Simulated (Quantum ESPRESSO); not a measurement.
# 2H-WTe2, 1 layer, rectangular cell, stepped through strain along the second axis, part 5 of 7

Aim: how the results for 2H-WTe2, 1 layer, rectangular cell change with strain along the second axis.

Quantum ESPRESSO 7.5; plane-wave DFT, PBE, GBRV ultrasoft pseudopotentials.

So far. Step 3 (Relaxing the ions, -4 %): The relaxation lowers the energy by 6 meV an atom. Step 6 (Bands along a path, -4 %): Along this path the valence top lies between Γ and X and the conduction bottom between S and Y.

## 7. Relaxation with pw.x, -3 %

m1.relax.in

```
&control
  prefix = 'm1.relax'
  outdir = './out'
  pseudo_dir = './pseudo'
  nstep = 40
  forc_conv_thr = 0.0003
  calculation = 'relax'
  tstress = .true.
/
&system
  ibrav = 0
  nat = 6
  ntyp = 2
  ecutwfc = 50
  ecutrho = 250
  occupations = 'smearing'
  smearing = 'fd'
  degauss = 0.002
/
&electrons
  conv_thr = 1e-09
  mixing_beta = 0.4
  electron_maxstep = 120
  mixing_mode = 'plain'
/
&ions
/
ATOMIC_SPECIES
  Te  127.6000  te_pbe_v1.uspp.F.UPF
  W   183.8400  w_pbe_v1.2.uspp.F.UPF
CELL_PARAMETERS angstrom
  3.56721192500000 0.00000000000000 0.00000000000000
  0.00000000000000 5.99361298911000 0.00000000000000
  0.00000000000000 0.00000000000000 18.98363184400000
ATOMIC_POSITIONS crystal
  Te  0.999999999900 0.333329876100 0.404193971000
  Te  0.500000000000 0.833330108800 0.404193965800
  W   0.000000000000 0.000006645800 0.500000000000
  W   0.500000000000 0.500006717600 0.500000000000
  Te  0.999999999900 0.333329876100 0.595806029000
  Te  0.500000000000 0.833330108800 0.595806034200
K_POINTS automatic
  8 6 1 0 0 0
```

Launch:

```bash
> OMP_NUM_THREADS=1 mpirun -n 4 pw.x -nk 2 -in m1.relax.in > m1.relax.out
```

What it wrote:

```text
[banner, memory and clock lines left out]
Program PWSCF v.7.5 starts
[...]
Message from routine setup:
[...]
number of electrons       =        52.00
     number of Kohn-Sham states=           31
     kinetic-energy cutoff     =      50.0000  Ry
     charge density cutoff     =     250.0000  Ry
[...]
number of k points=    20  Fermi-Dirac smearing, width (Ry)=  0.0020
[...]
Dense  grid:   182853 G-vectors     FFT dimensions: (  36,  60, 192)
[...]
negative rho (up, down):  1.280E-01 0.000E+00
     Starting wfcs are   42 randomized atomic wfcs
[...]
negative rho (up, down):  1.319E-01 0.000E+00
[...]
estimated scf accuracy    <       0.33110267 Ry
[...]
negative rho (up, down):  1.322E-01 0.000E+00
[...]
estimated scf accuracy    <       0.65777143 Ry
[...]
negative rho (up, down):  1.360E-01 0.000E+00
[...]
estimated scf accuracy    <       0.01809237 Ry
[...]
negative rho (up, down):  1.360E-01 0.000E+00
[...]
estimated scf accuracy    <       0.06107973 Ry
[...]
negative rho (up, down):  1.362E-01 0.000E+00
[...]
estimated scf accuracy    <       0.02429997 Ry
[...]
negative rho (up, down):  1.366E-01 0.000E+00
[...]
estimated scf accuracy    <       0.00593066 Ry
[...]
negative rho (up, down):  1.367E-01 0.000E+00
[...]
estimated scf accuracy    <       0.00065701 Ry
[...]
negative rho (up, down):  1.368E-01 0.000E+00
[...]
estimated scf accuracy    <       0.00044169 Ry
[...]
negative rho (up, down):  1.368E-01 0.000E+00
[...]
estimated scf accuracy    <       0.00000273 Ry
[...]
negative rho (up, down):  1.367E-01 0.000E+00
[...]
estimated scf accuracy    <       0.00002767 Ry
[...]
negative rho (up, down):  1.367E-01 0.000E+00
[...]
estimated scf accuracy    <       0.00000110 Ry
[...]
negative rho (up, down):  1.367E-01 0.000E+00
[...]
estimated scf accuracy    <       0.00000055 Ry
[...]
negative rho (up, down):  1.367E-01 0.000E+00
[...]
estimated scf accuracy    <       0.00000005 Ry
[...]
negative rho (up, down):  1.367E-01 0.000E+00
[...]
estimated scf accuracy    <          2.5E-09 Ry
[...]
negative rho (up, down):  1.367E-01 0.000E+00
[...]
estimated scf accuracy    <          2.6E-09 Ry
[...]
negative rho (up, down):  1.367E-01 0.000E+00
[...]
the Fermi energy is     1.5100 ev
!    total energy              =    -424.28827041 Ry
     estimated scf accuracy    <          2.8E-10 Ry
     smearing contrib. (-TS)   =      -0.00000000 Ry
     internal energy E=F+TS    =    -424.28827041 Ry
[...]
one-electron contribution =   -1587.84933115 Ry
     hartree contribution      =     795.67346100 Ry
     xc contribution           =    -140.41896836 Ry
     ewald contribution        =     508.30656810 Ry
     convergence has been achieved in  16 iterations
     negative rho (up, down):  1.367E-01 0.000E+00
[...]
Total force =     0.031328     Total SCF correction =     0.000025
[...]
negative rho (up, down):  1.367E-01 0.000E+00
[...]
negative rho (up, down):  1.365E-01 0.000E+00
[...]
negative rho (up, down):  1.365E-01 0.000E+00
[...]
estimated scf accuracy    <       0.00005899 Ry
[...]
negative rho (up, down):  1.365E-01 0.000E+00
[...]
estimated scf accuracy    <       0.00010224 Ry
[...]
negative rho (up, down):  1.365E-01 0.000E+00
[...]
estimated scf accuracy    <       0.00000282 Ry
[...]
negative rho (up, down):  1.365E-01 0.000E+00
[...]
estimated scf accuracy    <       0.00000290 Ry
[...]
negative rho (up, down):  1.365E-01 0.000E+00
[...]
estimated scf accuracy    <       0.00000018 Ry
[...]
negative rho (up, down):  1.365E-01 0.000E+00
[...]
estimated scf accuracy    <       0.00000020 Ry
[...]
negative rho (up, down):  1.365E-01 0.000E+00
[...]
estimated scf accuracy    <          3.2E-09 Ry
[...]
negative rho (up, down):  1.365E-01 0.000E+00
[...]
estimated scf accuracy    <          3.6E-09 Ry
[...]
negative rho (up, down):  1.365E-01 0.000E+00
[...]
the Fermi energy is     1.5585 ev
!    total energy              =    -424.28906272 Ry
     estimated scf accuracy    <          4.5E-10 Ry
     smearing contrib. (-TS)   =      -0.00000000 Ry
     internal energy E=F+TS    =    -424.28906272 Ry
[...]
one-electron contribution =   -1585.01812790 Ry
     hartree contribution      =     794.26516181 Ry
     xc contribution           =    -140.39805750 Ry
     ewald contribution        =     506.86196087 Ry
     convergence has been achieved in   9 iterations
     negative rho (up, down):  1.365E-01 0.000E+00
[...]
Total force =     0.019526     Total SCF correction =     0.000040
[...]
negative rho (up, down):  1.365E-01 0.000E+00
[...]
negative rho (up, down):  1.364E-01 0.000E+00
[...]
negative rho (up, down):  1.364E-01 0.000E+00
[...]
estimated scf accuracy    <       0.00006827 Ry
[...]
negative rho (up, down):  1.364E-01 0.000E+00
[...]
estimated scf accuracy    <       0.00012034 Ry
[...]
negative rho (up, down):  1.364E-01 0.000E+00
[...]
estimated scf accuracy    <       0.00000304 Ry
[...]
negative rho (up, down):  1.364E-01 0.000E+00
[...]
estimated scf accuracy    <       0.00000321 Ry
[...]
negative rho (up, down):  1.364E-01 0.000E+00
[...]
estimated scf accuracy    <       0.00000012 Ry
[...]
negative rho (up, down):  1.364E-01 0.000E+00
[...]
estimated scf accuracy    <       0.00000031 Ry
[...]
negative rho (up, down):  1.364E-01 0.000E+00
[...]
estimated scf accuracy    <          6.4E-09 Ry
[...]
negative rho (up, down):  1.364E-01 0.000E+00
[...]
estimated scf accuracy    <          3.0E-09 Ry
[...]
negative rho (up, down):  1.364E-01 0.000E+00
[...]
estimated scf accuracy    <          5.5E-10 Ry
[...]
negative rho (up, down):  1.364E-01 0.000E+00
[...]
the Fermi energy is     1.6068 ev
!    total energy              =    -424.28951502 Ry
     estimated scf accuracy    <          3.9E-11 Ry
     smearing contrib. (-TS)   =      -0.00000000 Ry
     internal energy E=F+TS    =    -424.28951502 Ry
[...]
one-electron contribution =   -1581.80432777 Ry
     hartree contribution      =     792.66738360 Ry
     xc contribution           =    -140.37477235 Ry
     ewald contribution        =     505.22220150 Ry
     convergence has been achieved in  10 iterations
     negative rho (up, down):  1.364E-01 0.000E+00
[...]
Total force =     0.008524     Total SCF correction =     0.000010
[...]
negative rho (up, down):  1.364E-01 0.000E+00
[...]
negative rho (up, down):  1.363E-01 0.000E+00
[...]
negative rho (up, down):  1.363E-01 0.000E+00
[...]
estimated scf accuracy    <       0.00004351 Ry
[...]
negative rho (up, down):  1.363E-01 0.000E+00
[...]
estimated scf accuracy    <       0.00008293 Ry
[...]
negative rho (up, down):  1.363E-01 0.000E+00
[...]
estimated scf accuracy    <       0.00000160 Ry
[...]
negative rho (up, down):  1.363E-01 0.000E+00
[...]
estimated scf accuracy    <       0.00000220 Ry
[...]
negative rho (up, down):  1.363E-01 0.000E+00
[...]
estimated scf accuracy    <       0.00000036 Ry
[...]
negative rho (up, down):  1.363E-01 0.000E+00
[...]
estimated scf accuracy    <       0.00000010 Ry
[...]
negative rho (up, down):  1.363E-01 0.000E+00
[...]
estimated scf accuracy    <          5.4E-09 Ry
[...]
negative rho (up, down):  1.363E-01 0.000E+00
[...]
estimated scf accuracy    <          2.0E-09 Ry
[...]
negative rho (up, down):  1.363E-01 0.000E+00
[...]
estimated scf accuracy    <          8.9E-11 Ry
[...]
negative rho (up, down):  1.363E-01 0.000E+00
[...]
estimated scf accuracy    <          1.8E-10 Ry
[...]
negative rho (up, down):  1.363E-01 0.000E+00
[...]
the Fermi energy is     1.5879 ev
!    total energy              =    -424.28962693 Ry
     estimated scf accuracy    <          1.1E-11 Ry
     smearing contrib. (-TS)   =      -0.00000000 Ry
     internal energy E=F+TS    =    -424.28962693 Ry
[...]
one-electron contribution =   -1579.21825264 Ry
     hartree contribution      =     791.38118651 Ry
     xc contribution           =    -140.35628284 Ry
     ewald contribution        =     503.90372204 Ry
     convergence has been achieved in  11 iterations
     negative rho (up, down):  1.363E-01 0.000E+00
[...]
Total force =     0.002575     Total SCF correction =     0.000006
[...]
negative rho (up, down):  1.363E-01 0.000E+00
[...]
negative rho (up, down):  1.363E-01 0.000E+00
[...]
negative rho (up, down):  1.363E-01 0.000E+00
[...]
estimated scf accuracy    <       0.00000078 Ry
[...]
negative rho (up, down):  1.363E-01 0.000E+00
[...]
estimated scf accuracy    <       0.00000143 Ry
[...]
negative rho (up, down):  1.363E-01 0.000E+00
[...]
estimated scf accuracy    <       0.00000003 Ry
[...]
negative rho (up, down):  1.363E-01 0.000E+00
[...]
estimated scf accuracy    <       0.00000004 Ry
[...]
negative rho (up, down):  1.363E-01 0.000E+00
[...]
estimated scf accuracy    <       0.00000001 Ry
[...]
negative rho (up, down):  1.363E-01 0.000E+00
[...]
estimated scf accuracy    <          1.6E-09 Ry
[...]
negative rho (up, down):  1.363E-01 0.000E+00
[...]
estimated scf accuracy    <          1.5E-10 Ry
[...]
negative rho (up, down):  1.363E-01 0.000E+00
[...]
estimated scf accuracy    <          1.3E-11 Ry
[...]
negative rho (up, down):  1.363E-01 0.000E+00
[...]
the Fermi energy is     1.5872 ev
!    total energy              =    -424.28963274 Ry
     estimated scf accuracy    <          6.3E-13 Ry
     smearing contrib. (-TS)   =      -0.00000000 Ry
     internal energy E=F+TS    =    -424.28963274 Ry
[...]
one-electron contribution =   -1578.87677393 Ry
     hartree contribution      =     791.21130223 Ry
     xc contribution           =    -140.35389925 Ry
     ewald contribution        =     503.72973821 Ry
     convergence has been achieved in   9 iterations
     negative rho (up, down):  1.363E-01 0.000E+00
[...]
Total force =     0.001531     Total SCF correction =     0.000001
[...]
negative rho (up, down):  1.363E-01 0.000E+00
[...]
negative rho (up, down):  1.364E-01 0.000E+00
[...]
negative rho (up, down):  1.364E-01 0.000E+00
[...]
estimated scf accuracy    <       0.00000040 Ry
[...]
negative rho (up, down):  1.364E-01 0.000E+00
[...]
estimated scf accuracy    <       0.00000054 Ry
[...]
negative rho (up, down):  1.364E-01 0.000E+00
[...]
estimated scf accuracy    <       0.00000004 Ry
[...]
negative rho (up, down):  1.364E-01 0.000E+00
[...]
estimated scf accuracy    <       0.00000001 Ry
[...]
negative rho (up, down):  1.364E-01 0.000E+00
[...]
estimated scf accuracy    <          5.0E-09 Ry
[...]
negative rho (up, down):  1.364E-01 0.000E+00
[...]
estimated scf accuracy    <          3.2E-10 Ry
[...]
negative rho (up, down):  1.364E-01 0.000E+00
[...]
estimated scf accuracy    <          2.5E-10 Ry
[...]
negative rho (up, down):  1.364E-01 0.000E+00
[...]
the Fermi energy is     1.5881 ev
!    total energy              =    -424.28963543 Ry
     estimated scf accuracy    <          9.1E-12 Ry
     smearing contrib. (-TS)   =      -0.00000000 Ry
     internal energy E=F+TS    =    -424.28963543 Ry
[...]
one-electron contribution =   -1578.66886633 Ry
     hartree contribution      =     791.10792975 Ry
     xc contribution           =    -140.35249055 Ry
     ewald contribution        =     503.62379170 Ry
     convergence has been achieved in   8 iterations
     negative rho (up, down):  1.364E-01 0.000E+00
[...]
Total force =     0.000186     Total SCF correction =     0.000006
[...]
negative rho (up, down):  1.364E-01 0.000E+00
[...]
```

It took 8 min on 4 MPI ranks of Arm Neoverse V1, shared host; peak memory 1.7 GiB.

The steps of the relaxation:

| step | energy less that of the first step (eV) | largest force (eV/Å) |
| --- | --- | --- |
| 1 | 0.0000 | 0.3563 |
| 2 | -0.0108 | 0.2337 |
| 3 | -0.0169 | 0.1087 |
| 4 | -0.0185 | 0.0325 |
| 5 | -0.0185 | 0.0217 |
| 6 | -0.0186 | 0.0025 |

The atoms that moved most (Å):

| atom | dx | dy | dz | length |
| --- | --- | --- | --- | --- |
| Te5 | 0.000 | 0.005 | 0.022 | 0.023 |
| Te1 | 0.000 | 0.005 | -0.022 | 0.023 |
| Te2 | 0.000 | 0.005 | -0.022 | 0.023 |
| Te6 | 0.000 | 0.005 | 0.022 | 0.023 |
| W4 | 0.000 | -0.011 | 0.000 | 0.011 |
| W3 | 0.000 | -0.011 | 0.000 | 0.011 |

Final coordinates:

```xyz
6
Lattice="3.5672 0.0000 0.0000 0.0000 5.9936 0.0000 0.0000 0.0000 18.9836" Properties=species:S:1:pos:R:3
Te    3.5672    2.0033    7.6509
Te    1.7836    5.0001    7.6509
W     0.0000   -0.0108    9.4918
W     1.7836    2.9860    9.4918
Te    3.5672    2.0033   11.3327
Te    1.7836    5.0001   11.3327
```

The relaxation lowers the energy by 3 meV an atom.

Numbers from this step:

```
free energy  : -5772.7546 eV
Fermi energy : 1.588 eV
```

## 8. Self-consistent run, -3 %

m1.scf.in

```
&control
  prefix = 'm1.scf'
  outdir = './out'
  pseudo_dir = './pseudo'
  calculation = 'scf'
  tprnfor = .true.
/
&system
  ibrav = 0
  nat = 6
  ntyp = 2
  ecutwfc = 40
  ecutrho = 200
  occupations = 'smearing'
  smearing = 'fd'
  degauss = 0.002
  nbnd = 30
/
&electrons
  conv_thr = 1e-09
  mixing_beta = 0.4
  electron_maxstep = 120
  mixing_mode = 'plain'
/
ATOMIC_SPECIES
  Te  127.6000  te_pbe_v1.uspp.F.UPF
  W   183.8400  w_pbe_v1.2.uspp.F.UPF
CELL_PARAMETERS angstrom
  3.56721192500000 0.00000000000000 0.00000000000000
  0.00000000000000 5.99361298911000 0.00000000000000
  0.00000000000000 0.00000000000000 18.98363184400000
ATOMIC_POSITIONS crystal
  Te  0.999999999900 0.334231521200 0.403028698000
  Te  0.500000000000 0.834231487900 0.403028711700
  W   0.000000000000 -0.001796319100 0.500000000000
  W   0.500000000000 0.498203634100 0.500000000000
  Te  0.999999999900 0.334231521200 0.596971302000
  Te  0.500000000000 0.834231487900 0.596971288300
K_POINTS automatic
  8 6 1 0 0 0
```

Launch:

```bash
> OMP_NUM_THREADS=1 mpirun -n 4 pw.x -nk 2 -in m1.scf.in > m1.scf.out
```

What it wrote:

```text
[banner, memory and clock lines left out]
Program PWSCF v.7.5 starts
[...]
Message from routine setup:
[...]
number of electrons       =        52.00
     number of Kohn-Sham states=           30
     kinetic-energy cutoff     =      40.0000  Ry
     charge density cutoff     =     200.0000  Ry
[...]
number of k points=    20  Fermi-Dirac smearing, width (Ry)=  0.0020
[...]
Dense  grid:   130797 G-vectors     FFT dimensions: (  32,  54, 162)
[...]
negative rho (up, down):  1.334E-01 0.000E+00
     Starting wfcs are   42 randomized atomic wfcs
[...]
negative rho (up, down):  1.364E-01 0.000E+00
[...]
estimated scf accuracy    <       0.33583008 Ry
[...]
negative rho (up, down):  1.365E-01 0.000E+00
[...]
estimated scf accuracy    <       0.70363777 Ry
[...]
negative rho (up, down):  1.395E-01 0.000E+00
[...]
estimated scf accuracy    <       0.02101047 Ry
[...]
negative rho (up, down):  1.395E-01 0.000E+00
[...]
estimated scf accuracy    <       0.09719913 Ry
[...]
negative rho (up, down):  1.398E-01 0.000E+00
[...]
estimated scf accuracy    <       0.04155297 Ry
[...]
negative rho (up, down):  1.400E-01 0.000E+00
[...]
estimated scf accuracy    <       0.00075215 Ry
[...]
negative rho (up, down):  1.400E-01 0.000E+00
[...]
estimated scf accuracy    <       0.00181578 Ry
[...]
negative rho (up, down):  1.403E-01 0.000E+00
[...]
estimated scf accuracy    <       0.00113705 Ry
[...]
negative rho (up, down):  1.402E-01 0.000E+00
[...]
estimated scf accuracy    <       0.00022294 Ry
[...]
negative rho (up, down):  1.402E-01 0.000E+00
[...]
estimated scf accuracy    <       0.00004421 Ry
[...]
negative rho (up, down):  1.402E-01 0.000E+00
[...]
estimated scf accuracy    <       0.00000245 Ry
[...]
negative rho (up, down):  1.402E-01 0.000E+00
[...]
estimated scf accuracy    <       0.00000017 Ry
[...]
negative rho (up, down):  1.402E-01 0.000E+00
[...]
estimated scf accuracy    <       0.00000021 Ry
[...]
negative rho (up, down):  1.401E-01 0.000E+00
[...]
estimated scf accuracy    <       0.00000002 Ry
[...]
negative rho (up, down):  1.401E-01 0.000E+00
[...]
estimated scf accuracy    <       0.00000003 Ry
[...]
negative rho (up, down):  1.401E-01 0.000E+00
[...]
estimated scf accuracy    <          7.1E-09 Ry
[...]
negative rho (up, down):  1.401E-01 0.000E+00
[...]
estimated scf accuracy    <          6.4E-09 Ry
[...]
negative rho (up, down):  1.401E-01 0.000E+00
[...]
the Fermi energy is     1.5512 ev
!    total energy              =    -424.27928207 Ry
     estimated scf accuracy    <          4.4E-10 Ry
     smearing contrib. (-TS)   =      -0.00000000 Ry
     internal energy E=F+TS    =    -424.27928207 Ry
[...]
one-electron contribution =   -1578.63587821 Ry
     hartree contribution      =     791.08677144 Ry
     xc contribution           =    -140.35396697 Ry
     ewald contribution        =     503.62379168 Ry
     convergence has been achieved in  18 iterations
     negative rho (up, down):  1.401E-01 0.000E+00
[...]
Total force =     0.000214     Total SCF correction =     0.000043
[...]
```

It took 83 s on 4 MPI ranks; peak memory 1.2 GiB.

Numbers from this step:

- free energy: -5772.6137 eV
- Fermi energy: 1.551 eV
- valence top, on the run's zero: 0.9580 eV
- conduction bottom, on the run's zero: 2.208 eV
- gap by band count: 1.250 eV

[end of part 5 of 7]

[Logs are printed without paths, hosts, clocks, repeated set-up lines and the standing remarks that a program may print on its own settings, such as how far it seeks lower states.]

[Hosts, paths, dates, database ids (printed as entryN), source tags and the programs' standing remarks are cut or masked in the printed files.]

[Maps of the electrostatic potential energy from the unnamed code leave out the sawtooth potential of an applied field or a dipole correction, so their vacuum need not be flat; planar profiles and work functions include it.]
